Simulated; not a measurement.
# CaO (model cell, started as wurtzite): from the cell to its phonons

Wanted: vibrations and spectra of CaO (model cell, started as wurtzite); the cell is already relaxed. After the zone centre comes a 3×3×2 q mesh on a 9×9×6 k mesh.

Method: DFT PBEsol, scalar-relativistic, plane waves, PAW; PAW set soft_1.

The structure was built from a prototype and need not be the compound's stable phase.

## Step 1: The starting structure

The structure is hexagonal, space group P6_3/mmc (No. 194). The conventional cell has a = 3.956 Å, b = 3.956 Å, c = 4.743 Å, α = 90.00°, β = 90.00°, γ = 120.00°. Nearest to Ca lie 5 O at 2.28 to 2.37 Å. Nearest to O lie 5 Ca at 2.28 to 2.37 Å. Farther neighbours and most contacts between anions are not listed.

As a file:

```cif
data_structure
_symmetry_space_group_name_H-M 'P 1'
_symmetry_Int_Tables_number 1
_cell_length_a 3.9557
_cell_length_b 3.9557
_cell_length_c 4.7429
_cell_angle_alpha 90.000
_cell_angle_beta 90.000
_cell_angle_gamma 120.000
_cell_volume 64.27
loop_
_atom_site_label
_atom_site_type_symbol
_atom_site_fract_x
_atom_site_fract_y
_atom_site_fract_z
_atom_site_occupancy
Ca1 Ca 0.33333 0.66667 0.93750 1
Ca2 Ca 0.66667 0.33333 0.43750 1
O3 O 0.33333 0.66667 0.43750 1
O4 O 0.66667 0.33333 0.93750 1
```

## Step 2: Modes at Γ

The cell comes from relaxations at this level that are not shown. The zone centre comes first: it holds the modes that light can see, as far as symmetry allows. The response to a homogeneous field gives the Born charges and the dielectric tensor, and its change with displacement the Raman tensors.

Contents of input.yaml:

```yaml
crystal:
  lattice:
    - [3.955717416, 3.0996e-06, 0.0]
    - [-1.9778613924, 3.4257502226, 0.0]
    - [0.0, 0.0, 4.7428937406]
  atoms:
    - { symbol: Ca, position: [0.3333333333, 0.6666666667, -0.0625] }
    - { symbol: Ca, position: [0.6666666667, 0.3333333333, 0.4375] }
    - { symbol: O, position: [0.3333333333, 0.6666666667, 0.4375] }
    - { symbol: O, position: [0.6666666667, 0.3333333333, 0.9375] }
kpoints:
  mp_grid: { grid: [9, 9, 6] }
hamiltonian:
  xc: pbesol
  pseudopotentials: { kind: paw, paw: { folder: soft_1 }, xc_functional: pbe }
scf:
  occupations: { method: fixed }
output:
  eigenvalues: true
phonons:
  method: dfpt
  dielectric: true
  rigid_motions: translations
  raman: true
```

Run with:

```bash
> dft run input.yaml --threads 4 --pin off --max-ram 10240MiB --backend cpu --events-out ev --progress --plain --runs-dir out
```

Numbers of over 12 decimals in the logs are rounded to 6 here.

The log of the run:

```text
Engine: dft, aarch64-unknown-linux-gnu
Pseudopotentials: kind: paw
Pseudopotential: Ca, paw, valence charge 10, recommended cutoff 420 eV (normal), soft_1/Ca.paw
Pseudopotential: O, paw, valence charge 6, recommended cutoff 420 eV (normal), soft_1/O.paw
Functional definition: PBEsol
  exchange = pbesol_x
  correlation = pbesol_c
Crystal: 4 atoms, lattice volume = 64.272 Å³
Basis set: ecut = 420 eV, 1287 PW (Γ), exchange–correlation on 54×54×64 points (8 copies of the dense FFT grid, shifted against one another)
Bands: 20, of which v1, the nominal top of the filled ones, is band 16 counted from 1 (15 counted from 0)
Symmetry: 24 space group operations
k-points: 140 of 486 (irreducible under 2 space group operations, time reversal used)
Non-local potential: Ca, projectors of the file, l = 0: 3, l = 1: 2, l = 2: 2
Non-local potential: O, projectors of the file, l = 0: 2, l = 1: 2, l = 2: 1
PAW form: soft (Blöchl's): semilocal exchange-correlation on the pseudo side does not see the compensation charge
PAW frozen core: Ca, regenerated for the run's functional, and the local potential with it (the file was generated under x = pbe(κ = 0.804, μ = 0.219515), c = pbe(β = 0.066725))
PAW frozen core: O, regenerated for the run's functional, and the local potential with it (the file was generated under x = pbe(κ = 0.804, μ = 0.219515), c = pbe(β = 0.066725))
PAW one-centre angular grid: Ca, 110 points (default); XC on 64 Gauss nodes
PAW one-centre angular grid: O, 110 points (default); XC on 64 Gauss nodes
Initial density: superposition of atomic densities (chi_scale 0.1, normalization cell, long waves kept (reshape's long-wave potential 0.00 eV rms))
Initial wavefunctions: pseudopotential atomic-orbital guess
Functional: x = pbesol(κ = 0.804, μ = 0.123457), c = pbesol(β = 0.046)
SCF iter   1: F=—  HF=-4717.487958 eV  |F-HF|=—  |Δ(HF+E_count)|=         —  Δρ=9.31e-2  dr2=5.52e0  ethr=3.10e-3  ⟨swp⟩=4.3  Hψ=12655  notcnv=0  defer=180
preconditioner: auto → Resta (q_TF=auto, 2.429 Å⁻¹)  ε∞=3.2  [insulator: Δε(μ)=2.574 eV  Ē_g=16.632 eV  n_scr=20 (ndim 8)  ℏωp=24.5 eV  f_vac=0.000  ε∞_Penn≈3.2]
SCF iter   2: F=—  HF=-4716.213353 eV  |F-HF|=—  |Δ(HF+E_count)|=    1.27e0  Δρ=4.28e-2  dr2=1.62e0  ethr=3.10e-3  ⟨swp⟩=3.3  Hψ=7030  notcnv=0  defer=260
SCF iter   3: F=—  HF=-4715.934537 eV  |F-HF|=—  |Δ(HF+E_count)|=   2.79e-1  Δρ=1.91e-2  dr2=3.80e-1  ethr=3.10e-3  ⟨swp⟩=2.0  Hψ=4146  notcnv=0  defer=250
SCF iter   4: F=—  HF=-4715.865529 eV  |F-HF|=—  |Δ(HF+E_count)|=   6.90e-2  Δρ=6.24e-3  dr2=5.27e-2  ethr=1.19e-3  ⟨swp⟩=2.9  Hψ=4660  notcnv=0  defer=256
SCF iter   5: F=—  HF=-4715.863156 eV  |F-HF|=—  |Δ(HF+E_count)|=   2.37e-3  Δρ=1.23e-3  dr2=1.93e-3  ethr=1.65e-4  ⟨swp⟩=3.0  Hψ=5339  notcnv=0  defer=268
SCF iter   6: F=—  HF=-4715.864714 eV  |F-HF|=—  |Δ(HF+E_count)|=   1.56e-3  Δρ=1.40e-4  dr2=1.39e-5  ethr=6.04e-6  ⟨swp⟩=3.4  Hψ=5339  notcnv=0  defer=278
SCF iter   7: F=—  HF=-4715.864748 eV  |F-HF|=—  |Δ(HF+E_count)|=   3.43e-5  Δρ=2.68e-5  dr2=3.92e-7  ethr=4.34e-8  ⟨swp⟩=2.8  Hψ=5060  notcnv=0  defer=238
SCF iter   8: F=—  HF=-4715.864749 eV  |F-HF|=—  |Δ(HF+E_count)|=   8.46e-7  Δρ=4.62e-6  dr2=1.21e-8  ethr=1.23e-9  ⟨swp⟩=2.7  Hψ=4821  notcnv=0  defer=135
SCF iter   9: F=—  HF=-4715.864749 eV  |F-HF|=—  |Δ(HF+E_count)|=   1.07e-8  Δρ=5.25e-7  dr2=1.70e-10  ethr=3.79e-11  ⟨swp⟩=2.1  Hψ=3792  notcnv=0  defer=135
SCF iter  10: F=-4715.864749 eV  HF=-4715.864749 eV  |F-HF|=5.46e-12  |Δ(HF+E_count)|=  5.08e-10  Δρ=6.36e-8  dr2=1.94e-12  ethr=1.00e-12  ⟨swp⟩=10.4  Hψ=19437  notcnv=0
SCF 1 converged in 10 iterations: F = -4715.864749 eV  dr2 = 1.94e-12
  greatest PAW one-centre occupation: 0.995 electrons in one spin orbital (limit 2), on the Ca atom at site 1 (counted from 0), in its partial waves of l = 0
NSCF: frozen V_eff on 4 k-points
DFPT response loops at Γ: preconditioner auto → none (the input reference at scf.mixing.eps_inf says where Resta's filter doesn't serve); β = 0.50; Broyden in place of MSR1
── the response to a field inside a basis, on 10×10×6 k-points: an SCF that follows is theirs, and a resumed run solves both again ──
Bands: 17, of which v1, the nominal top of the filled ones, is band 16 counted from 1 (15 counted from 0)
k-points: 90 of 600 (irreducible under 8 space group operations)
Initial density: handed on by an earlier stage of this run
Initial wavefunctions: pseudopotential atomic-orbital guess (no wavefunctions were taken with the density)
Eigensolver: Dense (90 Hₖ)
SCF iter   1: F=—  HF=-4715.861803 eV  |F-HF|=—  |Δ(HF+E_count)|=         —  Δρ=2.72e-4  dr2=8.80e-6  ethr=1.00e-1
preconditioner: auto → Resta (q_TF=auto, 2.429 Å⁻¹)  ε∞=3.6  [insulator: Δε(μ)=3.434 eV  Ē_g=15.309 eV  n_scr=20 (ndim 8)  ℏωp=24.5 eV  f_vac=0.098  ε∞_Penn≈3.6]
SCF iter   2: F=—  HF=-4715.861806 eV  |F-HF|=—  |Δ(HF+E_count)|=   2.57e-6  Δρ=1.18e-4  dr2=3.45e-6  ethr=2.75e-8
SCF iter   3: F=—  HF=-4715.861807 eV  |F-HF|=—  |Δ(HF+E_count)|=   8.14e-7  Δρ=6.23e-5  dr2=4.15e-7  ethr=1.08e-8
SCF iter   4: F=—  HF=-4715.861807 eV  |F-HF|=—  |Δ(HF+E_count)|=   3.23e-7  Δρ=2.01e-6  dr2=2.06e-9  ethr=1.30e-9
SCF iter   5: F=—  HF=-4715.861807 eV  |F-HF|=—  |Δ(HF+E_count)|=   2.75e-9  Δρ=5.42e-7  dr2=2.76e-10  ethr=6.42e-12
SCF iter   6: F=-4715.861807 eV  HF=-4715.861807 eV  |F-HF|=1.18e-11  |Δ(HF+E_count)|=  3.16e-10  Δρ=1.27e-7  dr2=1.48e-11  ethr=1.00e-12
SCF 1 converged in 6 iterations: F = -4715.861807 eV  dr2 = 1.48e-11
DFPT response loops at Γ: mixed as the last ones told, above
DFPT response loops at Γ: mixed as the last ones told, above
SCF converged after 10 iterations
Free energy (F): -4715.864749 eV
Harris-Foulkes:  -4715.864749 eV  (|F-HF|=5.46e-12)
Internal energy: -4715.864749 eV  (E = F + TS)
E sigma→0 (E₀):  -4715.864749 eV
Fermi energy:    5.948164 eV
--- Per-component energies (eV) ---
  E_band       = -254.040278
  E_kinetic    = 849.685208
  E_local      = -2149.640868  (includes V_loc(G=0)·N_el)
  E_nonlocal   = 287.572534
  E_hartree    = 745.444869
  E_xc         = -398.098925
  E_vxc        = -502.123010  (∫ρ·V_xc dr)
  E_paw        = -2000.627996  (= ΣΔE_a)
  E_vpaw       = -230.425396  (= ΣTr[D̂ρ^β])
  E_aug_tail   = 0.001520  (compensation charges beyond the density's cutoff)
  E_ewald      = -2050.509255
  E_core_change = 0.308165  (= ΣΔE_core)
  E_smearing   = -0.000000  (= −TS)
  E_closure    = 0.000000  (closes the sum)
  Σ components = -4715.864749   (vs F -4715.864749, Δ=0.00e0)
--- Band table (eV; the first three rows and the last of 140) ---
  k-point 0: bands = [... 12 lower, 4.7397, 4.7397, 4.8549, 5.9482, 9.0856, 12.1127, 12.1127, 13.7645]
  k-point 1: bands = [... 12 lower, 4.6836, 4.7037, 4.7037, 5.5049, 9.3838, 12.3847, 12.3847, 13.1811]
  k-point 2: bands = [... 12 lower, 4.6288, 4.6350, 4.6350, 4.7447, 10.0384, 12.0065, 13.0785, 13.0785]
  k-point 139: bands = [... 12 lower, 4.8478, 4.8478, 5.0417, 5.0417, 11.2086, 11.2086, 13.7104, 13.7104]
--- Phonons (Γ-DFPT): 4 representative perturbations + reference, on 140 of 486 k-points (Σ response iterations 12) ---
  k mesh reduced under 2 symmetry operations, with k and −k counted as one. Each operation leaves every solved perturbation unchanged. A smaller set is not considered because the run solves the response to a homogeneous field
  ASR residual: 4.427e-4 → 0.000e0 eV/Å²; symmetrization residual: 1.231e-4 eV/Å²
  ASR residual per site (eV/Å²): 4.28e-4 4.28e-4 4.43e-4 4.43e-4
  Γ frequencies (cm⁻¹): 0.00 0.00 0.00 201.02 201.02 275.47 297.51 365.21 372.43 372.43 378.80 378.80
  ε∞ (high-frequency dielectric tensor):
        3.371965     0.000000     0.000000
        0.000000     3.371965     0.000000
        0.000000     0.000000     3.459512
  ε⁰ (static dielectric tensor: ions relaxed, cell fixed):
        7.316877     0.000000     0.000000
        0.000000     7.316877     0.000000
        0.000000     0.000000    13.295058
  ε⁰ − ε∞ (ionic part):
        3.944912     0.000000     0.000000
        0.000000     3.944912     0.000000
        0.000000     0.000000     9.835546
  softest optical mode at Γ: 201.02 cm⁻¹; the repairs (sum rule, projections) moved no ω² at Γ by more than (5.71 cm⁻¹)²
  Born effective charges Z* (e; rows j = field, columns β = displacement):
    site 0:
         2.05600    0.00000    0.00000
         0.00000    2.05600    0.00000
         0.00000    0.00000    2.36086
    site 1:
         2.05600    0.00000    0.00000
         0.00000    2.05600    0.00000
         0.00000    0.00000    2.36086
    site 2:
        -2.05600   -0.00000    0.00000
        -0.00000   -2.05600    0.00000
         0.00000    0.00000   -2.36086
    site 3:
        -2.05600   -0.00000    0.00000
        -0.00000   -2.05600    0.00000
         0.00000    0.00000   -2.36086
  Z* charge neutrality: 7.983e-4 e pre-enforcement
  solved inside a basis spanned on kpoints, on 10×10×6 k-points: ε∞ is read to err by 9.1e-3, Z* by 1.1e-2 e (field_mesh: kpoints solves on kpoints); Z* is corrected for what the basis lacks
  Raman tensors (in the event stream and the table raman_tensors.tsv): an entry may err by 1.8e-3 Å², one of the second-order susceptibility by 1.1e-20 pm/V (basis, points and sum rule); their sum over the sites missed zero by 8.882e-16 Å² ahead of its enforcement
  optical modes at Γ without the LO–TO term, one row a degenerate level:
      ω (cm⁻¹)  modes    IR ((D/Å)²/amu)  static Raman (Å⁴/amu)  depolarisation
        201.02      2             0.0000                 0.0321           0.750
        275.47      1            22.4915                 0.0000               —
        297.51      1             0.0000                 0.0000               —
        365.21      1             0.0000                 0.0000               —
        372.43      2             0.0000                27.9151           0.750
        378.80      2            34.1156                 0.0000               —
  optical modes at Γ + LO–TO along q̂ = [1.0000, 0.0000, 0.0000]:
      ω (cm⁻¹)  modes    IR ((D/Å)²/amu)  static Raman (Å⁴/amu)  depolarisation
        201.02      2             0.0000                 0.0321           0.750
        275.47      1            22.4915                 0.0000               —
        297.51      1             0.0000                 0.0000               —
        365.21      1             0.0000                 0.0000               —
        372.43      2             0.0000                27.9151           0.750
        378.80      1            17.0578                 0.0000               —
        558.00      1            17.0578                 0.0000               —
  optical modes at Γ + LO–TO along q̂ = [0.0000, 1.0000, 0.0000]:
      ω (cm⁻¹)  modes    IR ((D/Å)²/amu)  static Raman (Å⁴/amu)  depolarisation
        201.02      2             0.0000                 0.0321           0.750
        275.47      1            22.4915                 0.0000               —
        297.51      1             0.0000                 0.0000               —
        365.21      1             0.0000                 0.0000               —
        372.43      2             0.0000                27.9151           0.750
        378.80      1            17.0578                 0.0000               —
        558.00      1            17.0578                 0.0000               —
  optical modes at Γ + LO–TO along q̂ = [0.0000, 0.0000, 1.0000]:
      ω (cm⁻¹)  modes    IR ((D/Å)²/amu)  static Raman (Å⁴/amu)  depolarisation
        201.02      2             0.0000                 0.0321           0.750
        297.51      1             0.0000                 0.0000               —
        365.21      1             0.0000                 0.0000               —
        372.43      2             0.0000                27.9151           0.750
        378.80      2            34.1156                 0.0000               —
        540.03      1            22.4915                 0.0000               —
```

Run time: 4 min. Hardware: 4 threads of Arm Neoverse V1, shared host; peak memory 1.4 GiB; 15 min of CPU time.

Reading the cycles: dr2 is the Hartree energy of the density residual (eV), the measure of convergence; HF is the Harris–Foulkes estimate of the energy, which meets the free energy F at convergence.

Numbers from this step:

```yaml
gap_on_the_k_mesh: 3.137 eV
volume_per_atom: 16.07 Å³
sum_rule_residual_before_enforcement: 4.43e-4 eV/Å²
miss_of_the_charge_sum_rule: 7.98e-4 e
estimated_error_of_the_dielectric_tensor: 0.009060
estimated_error_of_the_born_charges: 0.01096 e
point_group: 6/mmm
highest_optical_mode_at_the_zone_centre_no_lo_to_term: 378.8 cm⁻¹
lowest_optical_zone_centre_mode: 201.0 cm⁻¹
mean_high_frequency_dielectric_constant: 3.401
largest_born_charge_third_of_the_trace: 2.158 e
mean_static_dielectric_constant: 9.310
top_of_the_zone_centre_spectrum_with_the_field: 558 cm⁻¹
```

Without the LO-TO term. Patterns of degenerate modes are one choice out of their space. Modes at Γ, with each element's share of the kinetic energy:

```csv
mode,frequency (cm⁻¹),symmetry,Ca %,O %
1,0.0,acoustic,71,29
2,0.0,acoustic,71,29
3,0.0,acoustic,71,29
4,201.0,E2g,79,21
5,201.0,E2g,79,21
6,275.5,A2u,29,71
7,297.5,B1g,97,3
8,365.2,B1g,3,97
9,372.4,E2g,21,79
10,372.4,E2g,21,79
11,378.8,E1u,29,71
12,378.8,E1u,29,71
```

Displacements in mode 5 (201.0 cm⁻¹), the largest set to 1:
```
Ca1  0.00  1.00  0.00
Ca2  0.00 -1.00  0.00
O3   0.00 -0.81  0.00
O4   0.00  0.81  0.00
```

Displacements in mode 12 (378.8 cm⁻¹), the largest set to 1:
```
Ca1 -0.07 -0.40  0.00
Ca2 -0.07 -0.40  0.00
O3   0.18  1.00  0.00
O4   0.18  1.00  0.00
```

Optical modes at the zone centre, without and with the macroscopic field of the longitudinal modes; each column is sorted by frequency, so a row need not hold one and the same mode. Modes with and without the field, by row:

| rank among optical modes | no field (cm⁻¹) | q along (1, 0, 0) (cm⁻¹) | q along (0, 0, 1) (cm⁻¹) |
| --- | --- | --- | --- |
| 1 | 201 | 201 | 201 |
| 2 | 201 | 201 | 201 |
| 3 | 275.5 | 275.5 | 297.5 |
| 4 | 297.5 | 297.5 | 365.2 |
| 5 | 365.2 | 365.2 | 372.4 |
| 6 | 372.4 | 372.4 | 372.4 |
| 7 | 372.4 | 372.4 | 378.8 |
| 8 | 378.8 | 378.8 | 378.8 |
| 9 | 378.8 | 558 | 540 |

Born charge (rows field, columns displacement) (e), principal values of the symmetric part by kind of site:

```csv
atom,atoms with these values,low,middle,high,mean
Ca1,2,2.06,2.06,2.36,2.16
O3,2,-2.36,-2.06,-2.06,-2.16
```

In full for Ca1:

```
2.06 0.00 0.00
0.00 2.06 0.00
0.00 0.00 2.36
```

High-frequency dielectric tensor:

```
3.37 0.00 0.00
0.00 3.37 0.00
0.00 0.00 3.46
```

Static dielectric tensor (ions relaxed, fixed cell):

```
 7.32  0.00  0.00
 0.00  7.32  0.00
 0.00  0.00 13.30
```

Transverse modes. Lines of the infrared spectrum (strongest = 100):

```
position (cm⁻¹)  label  relative intensity
            201    E2g                 0.0
            276    A2u                  66
            298    B1g                 0.0
            365    B1g                 0.0
            372    E2g                 0.0
            379    E1u                 100
```

Activity x (w_L - w)^4 (n + 1)/w, 532 nm, 300 K; modes without the macroscopic field alone. Lines of the Raman spectrum (strongest = 100):

| position (cm⁻¹) | label | relative intensity |
| --- | --- | --- |
| 201 | E2g | 0.3 |
| 276 | A2u | 0.0 |
| 298 | B1g | 0.0 |
| 365 | B1g | 0.0 |
| 372 | E2g | 100 |
| 379 | E1u | 0.0 |

Before it was imposed, the acoustic sum rule was missed by 4.4e-4 eV/Å² and the charge sum rule by 8.0e-4 e. Small misses are needed for a sound result but don't prove that mesh and cutoff are converged. The lowest optical mode is real, 201 cm⁻¹.

(Continued in part 2 of 2.)

[Logs are printed without paths, hosts, clocks, repeated set-up lines and the standing remarks that a program may print on its own settings, such as how far it seeks lower states.]

[Hosts, paths, dates, database ids (printed as entryN), source tags and the programs' standing remarks are cut or masked in the printed files.]
